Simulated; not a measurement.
# Au(100) / 2 layers V(100) / Au(100): conductance against the span of the density's k-mesh

Aim: how far does the span of the density's k-mesh move the conductance of Au(100) / 2 layers V(100) / Au(100), and what does each rung cost?

Method: plane-wave DFT, PBE, PAW files; ballistic transport by layer matching (Landauer), zero bias.

Report form: the programs' logs are mostly left out.

### 1. Set-up

The cell holds 10 atoms: 8 Au and 2 V. Its edges and angles: a = 2.884 Å, b = 2.884 Å, c = 19.645 Å, α = 90.0°, β = 90.0°, γ = 90.0°. It derives from Au and V. Regions: lead, 8 atoms (8 Au); films, 2 atoms (2 V). The structure is stacked along c, and the current runs across the ab planes.

### 2. Rung 1

This rung of a ladder sets the span of the density's k-mesh to 8 Å, coarser than advised. Energies from -0.27 to 0.27 eV in steps of 0.036 eV cover the slope of the Fermi function at 300 K, so the program can form a conductance.

input.yaml

```yaml
crystal:
  lattice:
    - [2.8837582304, 0.0, 0.0]
    - [0.0, 2.8837582304, 0.0]
    - [0.0, 0.0, 19.6448778934]
  atoms:
    - { symbol: Au, position: [0.0, 0.0, 0.0518996608] }
    - { symbol: Au, position: [0.5, 0.5, 0.1556989825] }
    - { symbol: Au, position: [0.0, 0.0, 0.2594983042] }
    - { symbol: Au, position: [0.5, 0.5, 0.3632976259] }
    - { symbol: V, position: [0.0, 0.0, 0.4575986434] }
    - { symbol: V, position: [0.5, 0.5, 0.5424013566] }
    - { symbol: Au, position: [0.0, 0.0, 0.6367023741] }
    - { symbol: Au, position: [0.5, 0.5, 0.7405016958] }
    - { symbol: Au, position: [0.0, 0.0, 0.8443010175] }
    - { symbol: Au, position: [0.5, 0.5, 0.9481003392] }
kpoints:
  mp_grid: { grid: [3, 3, 1] }
hamiltonian:
  xc: pbe
scf:
  occupations: { method: fermi_dirac, width: 0.1 }
output:
  transmission:
    leads: [[0, 1]]
    kmesh: [16, 16]
    e_range: [-0.27, 0.27]
    de: 0.036
```

Run with:

```bash
dft run input.yaml --threads 4 --pin off --max-ram 8192MiB --backend cpu --events-out ev --progress --plain --runs-dir out
```

Wall time 26 s (4 threads of Arm Neoverse V1, shared host); peak memory 0.48 GiB.

The run finished; it serves as a test, and its numbers are not taken as the result.

### 3. Rung 2

This rung of a ladder sets the span of the density's k-mesh to 12 Å, coarser than advised.

input.yaml: that of step 2 with these lines changed.

```diff
@@ -17,3 +17,3 @@
 kpoints:
-  mp_grid: { grid: [3, 3, 1] }
+  mp_grid: { grid: [5, 5, 1] }
 hamiltonian:
```

Elapsed: 26 s, on 4 threads; peak memory 0.62 GiB.

The run finished; it serves as a test, and its numbers are not taken as the result.

### 4. Rung 3

This rung of a ladder sets the span of the density's k-mesh to 18 Å.

input.yaml: that of step 3 with these lines changed.

```diff
@@ -17,3 +17,3 @@
 kpoints:
-  mp_grid: { grid: [5, 5, 1] }
+  mp_grid: { grid: [7, 7, 1] }
 hamiltonian:
```

Run time: 26 s. Hardware: 4 threads; peak memory 0.66 GiB.

This run has no spin polarisation, although V can carry a moment.

Numbers from this step:

| Item | Value |
| --- | --- |
| free energy | -111019.1480 eV |
| energy at zero smearing | -111019.0253 eV |
| Fermi energy | 20.25 eV |
| cell area | 8.316 Å² |
| step of the lead's potential | 41.7 meV |
| ballistic conductance of the lead | 8.75e14 S/m² |
| estimated errors of the lead's conductance | 0, 8.9, 0.2 % (band edges, k-mesh, distance from neutral) |
| lead conductance per cell | 0.9396 G₀ |
| conductance of the junction | 4.65e14 S/m² |
| junction conductance per cell | 0.4991 G₀ |
| estimated errors of the junction's conductance | 0.4, 0, 16.6, 31.1, 1.3 % (energy step, band edges, k-mesh, leads' steps, distance from neutral) |
| area resistance that the stack adds (contact term taken off, spin by spin) | 1.008 fΩ m² |

Per spin. Table of transmission, zone mean by energy, zero at the Fermi level:

| energy (eV) | transmission, zone mean |
| --- | --- |
| -0.270 | 0.469 |
| -0.234 | 0.455 |
| -0.198 | 0.434 |
| -0.162 | 0.389 |
| -0.126 | 0.397 |
| -0.090 | 0.427 |
| -0.054 | 0.462 |
| -0.018 | 0.520 |
| 0.018 | 0.528 |
| 0.054 | 0.457 |
| 0.090 | 0.460 |
| 0.126 | 0.432 |
| 0.162 | 0.433 |
| 0.198 | 0.487 |
| 0.234 | 0.443 |
| 0.270 | 0.426 |

The lead's potential steps by 42 meV from period to period, which the log calls too much for a lead. The program estimates the junction's conductance to 17 % from the k-mesh, 1.3 % from the leads' distance from neutral and 31 % from their steps; more lead layers would test the latter.

### 5. Rung 4

This rung of a ladder sets the span of the density's k-mesh to 27 Å.

input.yaml: that of step 4 with these lines changed.

```diff
@@ -17,3 +17,3 @@
 kpoints:
-  mp_grid: { grid: [7, 7, 1] }
+  mp_grid: { grid: [10, 10, 2] }
 hamiltonian:
```

It took 35 s on 4 threads; peak memory 0.92 GiB.

Numbers from this step:

```yaml
free_energy: -111019.0334 eV
energy_at_zero_smearing: -111018.8991 eV
fermi_energy: 20.18 eV
step_of_the_lead_s_potential: 4.7 meV
ballistic_conductance_of_the_lead: 8.71e14 S/m²
estimated_errors_of_the_lead_s_conductance: 0, 8.5, 0.3 % (band edges, k-mesh, distance from neutral)
lead_conductance_per_cell: 0.9347 G₀
conductance_of_the_junction: 4.66e14 S/m²
junction_conductance_per_cell: 0.4998 G₀
estimated_errors_of_the_junction_s_conductance: 0.3, 0, 17.1, 3.4, 0.4 % (energy step, band edges, k-mesh, leads' steps, distance from neutral)
area_resistance_that_the_stack_adds_contact_term_taken_off_spin_by_spin: 0.9991 fΩ m²
```

The conductance of the junction is 4.7e14 S/m², 0.14 % over the 4.7e14 S/m² of the last finished run, within the error estimates, leads' steps apart, of 17 and 17 %.

### 6. Rung 5

This rung of a ladder sets the span of the density's k-mesh to 40 Å.

input.yaml: that of step 5 with these lines changed.

```diff
@@ -17,3 +17,3 @@
 kpoints:
-  mp_grid: { grid: [10, 10, 2] }
+  mp_grid: { grid: [14, 14, 3] }
 hamiltonian:
```

Elapsed: 43 s, on 4 threads; peak memory 1.2 GiB.

Numbers from this step:

```
free energy                                                                : -111019.0669 eV
energy at zero smearing                                                    : -111018.9390 eV
Fermi energy                                                               : 20.19 eV
step of the lead's potential                                               : 12.2 meV
estimated errors of the lead's conductance                                 : 0, 8.6, 0.2 % (band edges, k-mesh, distance from neutral)
lead conductance per cell                                                  : 0.9354 G₀
junction conductance per cell                                              : 0.5003 G₀
estimated errors of the junction's conductance                             : 0.3, 0, 17, 9, 0.3 % (energy step, band edges, k-mesh, leads' steps, distance from neutral)
area resistance that the stack adds (contact term taken off, spin by spin) : 0.9980 fΩ m²
```

The conductance of the junction is 4.7e14 S/m², 0.088 % over the 4.7e14 S/m² of the last finished run, within the error estimates, leads' steps apart, of 17 and 17 %.

### 7. Rung 6

This rung of a ladder sets the span of the density's k-mesh to 60 Å.

input.yaml: that of step 6 with these lines changed.

```diff
@@ -17,3 +17,3 @@
 kpoints:
-  mp_grid: { grid: [14, 14, 3] }
+  mp_grid: { grid: [21, 21, 4] }
 hamiltonian:
```

The job ended after 78 s (4 threads; peak memory 2.2 GiB).

This step gave:

| Quantity | Value |
| --- | --- |
| free energy | -111019.0646 eV |
| energy at zero smearing | -111018.9343 eV |
| Fermi energy | 20.21 eV |
| step of the lead's potential | 11.8 meV |
| ballistic conductance of the lead | 8.75e14 S/m² |
| estimated errors of the lead's conductance | 0, 8.9, 0.2 % (band edges, k-mesh, distance from neutral) |
| lead conductance per cell | 0.9395 G₀ |
| conductance of the junction | 4.67e14 S/m² |
| junction conductance per cell | 0.5011 G₀ |
| estimated errors of the junction's conductance | 0.3, 0, 17.1, 8.5, 1.2 % (energy step, band edges, k-mesh, leads' steps, distance from neutral) |
| area resistance that the stack adds (contact term taken off, spin by spin) | 0.9995 fΩ m² |

The conductance of the junction is 4.7e14 S/m², 0.16 % over the 4.7e14 S/m² of the last finished run, within the error estimates, leads' steps apart, of 17 and 17 %.

### 8. The ladder

Times are for 4 threads of Arm Neoverse V1, shared host. The runs compared:

| no. | rung (Å) | conductance of the junction (S/m²) | area resistance that the stack adds (contact term taken off, spin by spin) (fΩ m²) | time | memory (GiB) |
| --- | --- | --- | --- | --- | --- |
| 1 | 18 | 4.65e14 | 1.008 | 26 s | 0.66 |
| 2 | 27 | 4.66e14 | 0.9991 | 35 s | 0.92 |
| 3 | 40 | 4.66e14 | 0.9980 | 43 s | 1.2 |
| 4 | 60 | 4.67e14 | 0.9995 | 78 s | 2.2 |

The runs together. The transmission, zone mean by energy, zero at the Fermi level:

| energy (eV) | 18 | 27 | 40 | 60 |
| --- | --- | --- | --- | --- |
| -0.270 | 0.469 | 0.474 | 0.471 | 0.471 |
| -0.234 | 0.455 | 0.458 | 0.456 | 0.456 |
| -0.198 | 0.434 | 0.437 | 0.435 | 0.435 |
| -0.162 | 0.389 | 0.398 | 0.399 | 0.399 |
| -0.126 | 0.397 | 0.386 | 0.388 | 0.394 |
| -0.090 | 0.427 | 0.420 | 0.423 | 0.426 |
| -0.054 | 0.462 | 0.459 | 0.462 | 0.463 |
| -0.018 | 0.520 | 0.518 | 0.521 | 0.522 |
| 0.018 | 0.528 | 0.523 | 0.523 | 0.524 |
| 0.054 | 0.457 | 0.473 | 0.485 | 0.487 |
| 0.090 | 0.460 | 0.456 | 0.456 | 0.456 |
| 0.126 | 0.432 | 0.442 | 0.441 | 0.440 |
| 0.162 | 0.433 | 0.428 | 0.451 | 0.442 |
| 0.198 | 0.487 | 0.469 | 0.468 | 0.473 |
| 0.234 | 0.443 | 0.459 | 0.456 | 0.455 |
| 0.270 | 0.426 | 0.451 | 0.446 | 0.443 |

### 9. Results

| Item | Value |
| --- | --- |
| conductance, span of the density's k-mesh 18 | 0.4650×10¹⁵ S/m² |
| conductance, span of the density's k-mesh 27 | 0.4657×10¹⁵ S/m² |
| conductance, span of the density's k-mesh 40 | 0.4661×10¹⁵ S/m² |
| conductance, span of the density's k-mesh 60 | 0.4668×10¹⁵ S/m² |

What this shows: Over the ladder the conductance spans 5.2 %. Distance from the last rung (60, 78 s): 8: 4.9 % in 26 s; 12: 1.8 % in 26 s; 18: 0.39 % in 26 s; 27: 0.25 % in 35 s; 40: 0.16 % in 43 s. From 12 on, every rung lies within 2 % of the last, at 34 % of its time. That rung is coarser than advised, so other results of it aren't to be trusted. The area resistance, a difference of two terms and so more sensitive, spans 0.998 to 1.01 fΩ m² over the rungs at advised settings. The last rung is a reference, not a proven limit, and errors from the settings that all rungs share don't show in this ladder. Spin-orbit coupling is left out, which matters for Au. Among the rungs at advised settings, a lead's potential steps by up to 42 meV from period to period, which the log calls too much, so longer leads could move the result. Among the rungs at advised settings, the program's error estimate for the conductance, leads' steps apart, is near 17 %. Among the rungs at advised settings, the program's estimate of the error from the leads' steps alone runs to 31 %. V(100) is compressed by 4.7 % in plane to fit Au(100), at its own atomic volume.

[Logs are printed without paths, hosts, clocks, repeated set-up lines and the standing remarks that a program may print on its own settings, such as how far it seeks lower states.]

[Hosts, paths, dates, database ids (printed as entryN), source tags and the programs' standing remarks are cut or masked in the printed files.]
